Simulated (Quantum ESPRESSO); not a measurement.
# InGaP2 (invented, CuAu-ordered zincblende type): band edges, effective masses and transport, part 7 of 8

Aim: where do the bands of InGaP2 (invented, CuAu-ordered zincblende type) have their extrema, how heavy are electrons and holes, and what Seebeck coefficient follows?

Quantum ESPRESSO 7.5; DFT PBE, scalar-relativistic, plane waves, GBRV ultrasoft pseudopotentials.

So far. Step 4 (Ground state): At this level the gap is 0.80 eV on the k-mesh of the self-consistent run, which can miss the band edges. Step 6 (Bands along a path): The path shows a direct gap of 0.80 eV (valence top at Γ, conduction bottom at Γ). The relaxed cell has a = 4.032, c = 5.742 Å (conventional setting).

## Step 9: Curvature at the band edges

Central differences along 13 directions give the curvature at each extremum. Two step lengths are used, which the caption names.

bands.in

```
 &control
  verbosity = 'high'
    calculation='bands',
    prefix='x',
    outdir='./tmp',
    pseudo_dir='./pseudo',
 /
 &system
  nbnd = 31
    ibrav=0,
    nat=4,
    ntyp=3,
    ecutwfc=45.0,
    ecutrho=270.0,
    occupations='fixed',
 /
 &electrons
  diago_full_acc = .true.
  diago_thr_init = 1.0d-9
    conv_thr=1.0d-12,
    mixing_beta=0.7,
    electron_maxstep=100,
 /
ATOMIC_SPECIES
 Ga     69.7230  Ga.upf
 In    114.8180  In.upf
 P      30.9738  P.upf
CELL_PARAMETERS angstrom
     4.032183604    0.000000000    0.000000000
     0.000000000    4.032183604    0.000000000
     0.000000000    0.000000000    5.741520755
ATOMIC_POSITIONS crystal
 Ga     0.000000000   0.000000000   0.000000000
 In     0.500000000   0.500000000   0.500000000
 P      0.000000000   0.500000000   0.229195085
 P      0.500000000   0.000000000   0.770804915
K_POINTS crystal
 212
   0.000000000  0.000000000  0.000000000 1
   0.005133936  0.000000000  0.000000000 1
   0.000000000  0.005133936  0.000000000 1
   0.000000000  0.000000000  0.007310331 1
   0.003630241  0.003630241  0.000000000 1
   0.003630241 -0.003630241  0.000000000 1
   0.003630241  0.000000000  0.005169185 1
   0.003630241  0.000000000 -0.005169185 1
      [... 204 more points cut here ...]
```

Run with:

```console
> OMP_NUM_THREADS=1 mpirun -n 4 pw.x -nk 4 -in bands.in > bands.out
```

Output:

```text
[banner, memory and clock lines left out]
Program PWSCF v.7.5

     Atomic positions and unit cell read from directory:
     ./tmp/x.save/

     Message from routine setup:
     using ibrav=0 with symmetry is DISCOURAGED, use correct ibrav instead

     G-vector sticks info

     bravais-lattice index     =            0
     lattice parameter (alat)  =       7.6197  a.u.
     unit-cell volume          =     629.9472 (a.u.)^3
     number of atoms/cell      =            4
     number of atomic types    =            3
     number of electrons       =        42.00
     number of Kohn-Sham states=           31
     kinetic-energy cutoff     =      45.0000  Ry
     charge density cutoff     =     270.0000  Ry
     Exchange-correlation=  SLA  PW   PBX  PBC
                           (   1   4   3   4   0   0   0)

     celldm(1)=   7.619723  celldm(2)=   0.000000  celldm(3)=   0.000000
     celldm(4)=   0.000000  celldm(5)=   0.000000  celldm(6)=   0.000000

     crystal axes: (cart. coord. in units of alat)
               a(1) = (   1.000000   0.000000   0.000000 )
               a(2) = (   0.000000   1.000000   0.000000 )
               a(3) = (   0.000000   0.000000   1.423923 )

     reciprocal axes: (cart. coord. in units 2 pi/alat)
               b(1) = (  1.000000  0.000000  0.000000 )
               b(2) = (  0.000000  1.000000  0.000000 )
               b(3) = (  0.000000  0.000000  0.702285 )

     PseudoPot. # 1 for Ga read from file:
     ./pseudo/Ga.upf
     Pseudo is Ultrasoft + core correction, Zval = 19.0
     Using radial grid of  871 points,  6 beta functions with:
                l(1) =   0
                l(2) =   0
                l(3) =   1
                l(4) =   1
                l(5) =   2
                l(6) =   2
     Q(r) pseudized with  8 coefficients,  rinner =    1.250   1.250   1.250
                                                       1.250   1.250

     PseudoPot. # 2 for In read from file:
     ./pseudo/In.upf
     Pseudo is Ultrasoft + core correction, Zval = 13.0
     Using radial grid of  889 points,  6 beta functions with:
                l(1) =   0
                l(2) =   0
                l(3) =   1
                l(4) =   1
                l(5) =   2
                l(6) =   2
     Q(r) pseudized with  6 coefficients,  rinner =    1.400   1.400   1.400
                                                       1.400   1.400

     PseudoPot. # 3 for P  read from file:
     ./pseudo/P.upf
     Pseudo is Ultrasoft + core correction, Zval =  5.0
     Using radial grid of  903 points,  6 beta functions with:
                l(1) =   0
                l(2) =   0
                l(3) =   1
                l(4) =   1
                l(5) =   2
                l(6) =   2
     Q(r) pseudized with  8 coefficients,  rinner =    1.300   1.300   1.300
                                                       1.300   1.300

     atomic species   valence    mass     pseudopotential
     Ga               19.00    69.72300     Ga( 1.00)
     In               13.00   114.81800     In( 1.00)
     P                 5.00    30.97380     P ( 1.00)

      8 Sym. Ops. (no inversion) found

   Cartesian axes

     site n.     atom                  positions (alat units)
         1        Ga     tau(   1) = (   0.0000000   0.0000000   0.0000000  )
         2        In     tau(   2) = (   0.5000000   0.5000000   0.7119617  )
         3        P      tau(   3) = (   0.0000000   0.5000000   0.3263563  )
         4        P      tau(   4) = (   0.5000000   0.0000000   1.0975672  )

   Crystallographic axes

     site n.     atom                  positions (cryst. coord.)
         1        Ga     tau(   1) = (  0.0000000  0.0000000  0.0000000  )
         2        In     tau(   2) = (  0.5000000  0.5000000  0.5000000  )
         3        P      tau(   3) = (  0.0000000  0.5000000  0.2291951  )
         4        P      tau(   4) = (  0.5000000  0.0000000  0.7708049  )

     number of k points=   212
                       cart. coord. in units 2pi/alat
        k(    1) = (   0.0000000   0.0000000   0.0000000), wk =   0.0094340
        k(    2) = (   0.0051339   0.0000000   0.0000000), wk =   0.0094340
        k(    3) = (   0.0000000   0.0051339   0.0000000), wk =   0.0094340
        k(    4) = (   0.0000000   0.0000000   0.0051339), wk =   0.0094340
        k(    5) = (   0.0036302   0.0036302   0.0000000), wk =   0.0094340
        k(    6) = (   0.0036302  -0.0036302   0.0000000), wk =   0.0094340
        [...]

                       cryst. coord.
        k(    1) = (   0.0000000   0.0000000   0.0000000), wk =   0.0094340
        k(    2) = (   0.0051339   0.0000000   0.0000000), wk =   0.0094340
        k(    3) = (   0.0000000   0.0051339   0.0000000), wk =   0.0094340
        k(    4) = (   0.0000000   0.0000000   0.0073103), wk =   0.0094340
        k(    5) = (   0.0036302   0.0036302   0.0000000), wk =   0.0094340
        k(    6) = (   0.0036302  -0.0036302   0.0000000), wk =   0.0094340
        [...]

     Dense  grid:    47117 G-vectors     FFT dimensions: (  40,  40,  60)

     Smooth grid:    25699 G-vectors     FFT dimensions: (  36,  36,  48)

     Dynamical RAM for                 wfc:       1.52 MB

     Dynamical RAM for     wfc (w. buffer):       1.52 MB

     Dynamical RAM for           str. fact:       2.16 MB

     Dynamical RAM for           local pot:       0.00 MB

     Dynamical RAM for          nlocal pot:       3.53 MB

     Dynamical RAM for                qrad:       3.96 MB

     Dynamical RAM for          rho,v,vnew:       4.35 MB

     Dynamical RAM for           G-vectors:       2.89 MB

     Dynamical RAM for          h,s,v(r/c):       0.18 MB

     Dynamical RAM for          <psi|beta>:       0.03 MB

     Dynamical RAM for                 psi:       3.04 MB

     Dynamical RAM for                hpsi:       3.04 MB

     Dynamical RAM for                spsi:       3.04 MB

     Dynamical RAM for      wfcinit/wfcrot:       3.06 MB

     Dynamical RAM for           addusdens:      34.33 MB

     The potential is recalculated from file :
     ./tmp/x.save/charge-density

     Starting wfcs are   29 randomized atomic wfcs +    2 random wfcs

     Band Structure Calculation
     Davidson diagonalization with overlap

     Computing kpt #:     1  of    53 on this pool

     Computing kpt #:     2  of    53 on this pool

     Computing kpt #:     3  of    53 on this pool

     Computing kpt #:     4  of    53 on this pool

     Computing kpt #:     5  of    53 on this pool

     Computing kpt #:     6  of    53 on this pool

     Computing kpt #:     7  of    53 on this pool

     Computing kpt #:     8  of    53 on this pool

     Computing kpt #:     9  of    53 on this pool

     Computing kpt #:    10  of    53 on this pool

     Computing kpt #:    11  of    53 on this pool

     Computing kpt #:    12  of    53 on this pool

     Computing kpt #:    13  of    53 on this pool

     Computing kpt #:    14  of    53 on this pool

     Computing kpt #:    15  of    53 on this pool

     Computing kpt #:    16  of    53 on this pool

[...]
Computing kpt #:    46  of    53 on this pool

     Computing kpt #:    47  of    53 on this pool

     Computing kpt #:    48  of    53 on this pool

     Computing kpt #:    49  of    53 on this pool

     Computing kpt #:    50  of    53 on this pool

     Computing kpt #:    51  of    53 on this pool

     Computing kpt #:    52  of    53 on this pool

     Computing kpt #:    53  of    53 on this pool

     ethr =  1.00E-09,  avg # of iterations = 54.9

     End of band structure calculation

          k = 0.0000 0.0000 0.0000 (  3243 PWs)   bands (ev):

   -87.1083 -87.0907 -87.0907  -7.5767  -7.4989  -7.4989  -7.4594  -7.4216
    -7.2379  -7.0892  -7.0892  -7.0210  -6.9945  -4.8215  -2.2783   0.8503
     4.5284   4.5284   6.8529   7.0243   7.0243   7.8254   8.8196   9.0976
    10.9934  10.9934  11.0240  15.3710  16.1838  16.4705  16.7065

          k = 0.0051 0.0000 0.0000 (  3243 PWs)   bands (ev):

   -87.1083 -87.0907 -87.0907  -7.5767  -7.4989  -7.4989  -7.4594  -7.4216
    -7.2379  -7.0892  -7.0892  -7.0210  -6.9945  -4.8213  -2.2782   0.8504
     4.5274   4.5286   6.8525   7.0200   7.0242   7.8291   8.8203   9.0986
    10.9931  10.9936  11.0250  15.3720  16.1827  16.4671  16.7067

          k = 0.0000 0.0051 0.0000 (  3243 PWs)   bands (ev):

   -87.1083 -87.0907 -87.0907  -7.5767  -7.4989  -7.4989  -7.4594  -7.4216
    -7.2379  -7.0892  -7.0892  -7.0210  -6.9945  -4.8213  -2.2782   0.8504
     4.5274   4.5286   6.8525   7.0200   7.0242   7.8291   8.8203   9.0986
    10.9931  10.9936  11.0250  15.3720  16.1827  16.4671  16.7057

          k = 0.0000 0.0000 0.0051 (  3243 PWs)   bands (ev):

   -87.1083 -87.0907 -87.0907  -7.5767  -7.4989  -7.4989  -7.4594  -7.4216
    -7.2379  -7.0892  -7.0892  -7.0210  -6.9945  -4.8213  -2.2790   0.8512
     4.5286   4.5286   6.8497   7.0237   7.0237   7.8284   8.8193   9.0985
    10.9942  10.9942  11.0233  15.3718  16.1819  16.4707  16.7047

     [... levels at further points cut ...]
          k = 0.0111-0.0111-0.0111 (  3243 PWs)   bands (ev):

   -87.1084 -87.0907 -87.0907  -7.5766  -7.4990  -7.4989  -7.4594  -7.4217
    -7.2378  -7.0893  -7.0892  -7.0210  -6.9945  -4.8186  -2.2812   0.8554
     4.5249   4.5254   6.8315   6.9917   7.0164   7.8717   8.8245   9.1108
    10.9902  11.0023  11.0310  15.3846  16.1647  16.4419  16.6788

     XML data file, pseudopotentials, collected wavefunctions
```

The job ended after 92 s (4 MPI ranks of Arm Neoverse V1, shared host; peak memory 0.09 GiB; 6.1 min of CPU time).

Numbers from this step:

* gap: 0.8012 eV
* least direct gap at the extrema: 0.8012 eV

Principal masses from central differences at 0.008 and 0.03 1/Å; none where several bands meet, where no mass tensor could be fitted or where the gap at the point is too small for a parabola; 0.04 and 0.08 1/Å away from Γ, extrapolated to zero step, since the plane-wave count jumps with k. Band extrema:

```
      band     point      k1      k2    k3  valleys in the zone  degeneracy  E - E_VBM (eV)  direct gap there (eV)  m1 (m_e)  m2 (m_e)  m3 (m_e)  DOS mass of one valley (m_e)  conductivity mass (m_e)  non-parabolicity (1/eV)
conduction         Γ       0       0     0                    1           1          0.8012                 0.8012    0.0655    0.0655    0.0807                        0.0702                   0.0699                      1.3
conduction         R       0    -0.5  -0.5                    2           1           1.142                   1.85     0.129      0.21     0.347                         0.211                    0.195                        -
conduction  Γ-M 0.90  0.4505  0.4505     0                    4           1           1.706                  3.958     0.253     0.286      2.08                         0.532                    0.378                        -
   valence         Γ       0       0     0                    1           2               0                 0.8012         -         -         -                             -                        -                        -
```

Cartesian directions of the cell. Directional masses, by row:

```
      band     point  branch from the edge  offset from the edge (eV)  m along 100 (m_e)  m along 010 (m_e)  m along 001 (m_e)  m along 110 (m_e)  m along 101 (m_e)  m along 011 (m_e)  m along 111 (m_e)
conduction         Γ                     1                          0             0.0655             0.0655             0.0807             0.0655             0.0723             0.0723             0.0699
conduction         R                     1                          0              0.129              0.345              0.209              0.188               0.16              0.263              0.195
conduction  Γ-M 0.90                     1                          0              0.492              0.492               0.25               2.21              0.337              0.337              0.614
   valence         Γ                     1                          0               2.77               2.77              0.433              0.435               0.75               0.75              0.434
   valence         Γ                     2                          0              0.057              0.057              0.433             0.0641              0.102              0.102             0.0902
```

Band alignment, in eV, zero at the valence-band maximum:

```
                     energy (eV)
       conduction Γ         0.80
       conduction R         1.14
conduction Γ-M 0.90         1.71
          valence Γ         0.00
          valence Γ         0.00
```

The refined gap is 0.801 eV, within a few meV of the value on the ground-state mesh.

[end of part 7 of 8]

[Launcher and loader lines and one remark on files are left out of these logs.]

[Logs are printed without paths, hosts, clocks, repeated set-up lines and the standing remarks that a program may print on its own settings, such as how far it seeks lower states.]

[Hosts, paths, dates, database ids (printed as entryN), source tags and the programs' standing remarks are cut or masked in the printed files.]
